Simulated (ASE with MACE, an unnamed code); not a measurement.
# What went wrong? liquid TeO2 at 1050 K (117 atoms)

Program: the unnamed code. The cell: 78 O and 39 Te.

input.yaml reads:

```yaml
crystal:
  lattice:
    - [12.70907, 0.0, 0.0]
    - [0.0, 12.70907, 0.0]
    - [0.0, 0.0, 12.70907]
  atoms:
    - { symbol: O, position: [0.61808, 0.21308, 0.27515] }
    - { symbol: O, position: [0.37139, 0.38695, 0.18359] }
    - { symbol: O, position: [0.72936, 0.85213, 0.48036] }
    - { symbol: O, position: [0.85438, 0.23661, 0.07151] }
    - { symbol: O, position: [0.04905, 0.13797, 0.69434] }
    - { symbol: O, position: [0.41962, 0.14907, 0.39485] }
    - { symbol: O, position: [0.32421, 0.03437, 0.01184] }
    - { symbol: O, position: [0.54679, 0.13434, 0.6119] }
    - { symbol: O, position: [0.53153, 0.65028, 0.65054] }
    - { symbol: O, position: [0.53939, 0.5507, 0.30744] }
    - { symbol: O, position: [0.46556, 0.3978, 0.01276] }
    - { symbol: O, position: [0.42934, 0.70106, 0.44414] }
    - { symbol: O, position: [0.48618, 0.73089, 0.23584] }
    - { symbol: O, position: [0.57211, 0.06012, 0.1577] }
    - { symbol: O, position: [0.01337, 0.97664, 0.4323] }
    - { symbol: O, position: [0.3303, 0.94311, 0.1982] }
    - { symbol: O, position: [0.16658, 0.14665, 0.87293] }
    - { symbol: O, position: [0.16055, 0.12071, 0.26684] }
    [... 93 atom lines left out ...]
    - { symbol: Te, position: [0.37836, 0.63225, 0.26141] }
    - { symbol: Te, position: [0.39948, 0.63959, 0.5776] }
    - { symbol: Te, position: [0.16762, 0.97882, 0.20526] }
    - { symbol: Te, position: [0.85392, 0.78792, 0.17464] }
    - { symbol: Te, position: [0.29583, 0.70834, 0.90761] }
    - { symbol: Te, position: [0.08225, 0.83184, 0.40794] }
kpoints:
  mp_grid: { grid: [1, 1, 1] }
hamiltonian:
  xc: pbe
  pseudopotentials: { kind: paw, core: large }
scf:
  occupations: { method: fermi_dirac, width: 0.05 }
  max_iter: 1
output:
  forces: true
```

Run with:

```sh
> dft run input.yaml --threads 4 --pin off --max-ram 8192MiB --backend cpu --events-out ev --progress --plain --runs-dir out
```

Numbers of over 12 decimals in the logs are rounded to 6 here.

The program printed:

```text
Engine: dft, aarch64-unknown-linux-gnu
Pseudopotentials: kind: paw
Pseudopotential: O, paw, valence charge 6, recommended cutoff 420 eV (normal), O.paw
Pseudopotential: Te, paw, valence charge 6, recommended cutoff 420 eV (normal), Te.paw#standard-large-core
[... 5 lines on functional and potentials left out ...]
Crystal: 117 atoms, lattice volume = 2052.775 Å³
Basis set: ecut = 420 eV, 40243 PW (Γ), exchange–correlation on 180×180×180 points (8 copies of the dense FFT grid, shifted against one another)
Bands: 468, of which v1, the nominal top of the filled ones, is band 351 counted from 1 (350 counted from 0)
Symmetry: 1 space group operations
Space group: P1 (ITA 1), of the structure as read, at distance tolerance 1.3e-4 Å
k-points: 1
[... 5 lines on functional and potentials left out ...]
Initial density: superposition of atomic densities (chi_scale 0.1, normalization cell, long waves kept (reshape's long-wave potential 0.23 eV rms))
Initial wavefunctions: pseudopotential atomic-orbital guess
Functional: x = pbe(κ = 0.804, μ = 0.219515), c = pbe(β = 0.066725)
SCF iter   1: F=—  HF=-237055.066276 eV  |F-HF|=—  |Δ(HF+E_count)|=         —  Δρ=9.39e-2  dr2=2.08e2  ethr=3.10e-3  ⟨swp⟩=1.0  Hψ=2487  notcnv=0
preconditioner: auto → Resta (q_TF=auto, 2.282 Å⁻¹)  ε∞=4.0  [insulator: Δε(μ)=2.029 eV  Ē_g=12.495 eV  σ=0.050 eV  W_gap=1.00  n_scr=436 (ndim 8)  ℏωp=21.7 eV  f_vac=0.081  D(μ)=0.00/eV (n_scr^D=0)  ε∞_Penn≈4.0]
Error: did not converge after 1 iterations: dr2 = 2.08e2 (threshold 1.00e-6), under the density mixer `msr1`, which `scf.mixing.algorithm: auto` chose by the deck's other keys (type `scf.mixing.algorithm: msr1` to keep it); raise `scf.max_iter`, [...]
```

Run time: 9.8 s. Hardware: 4 threads of Arm Neoverse V1, shared host; peak memory 2.6 GiB.

Q: Name the fault and the fix.

Too few SCF iterations: scf.max_iter = 1.

The fix is to allow more cycles.

The run ended unconverged.

[Logs are printed without paths, hosts, clocks, repeated set-up lines and the standing remarks that a program may print on its own settings, such as how far it seeks lower states.]

[Hosts, paths, dates, database ids (printed as entryN), source tags and the programs' standing remarks are cut or masked in the printed files.]
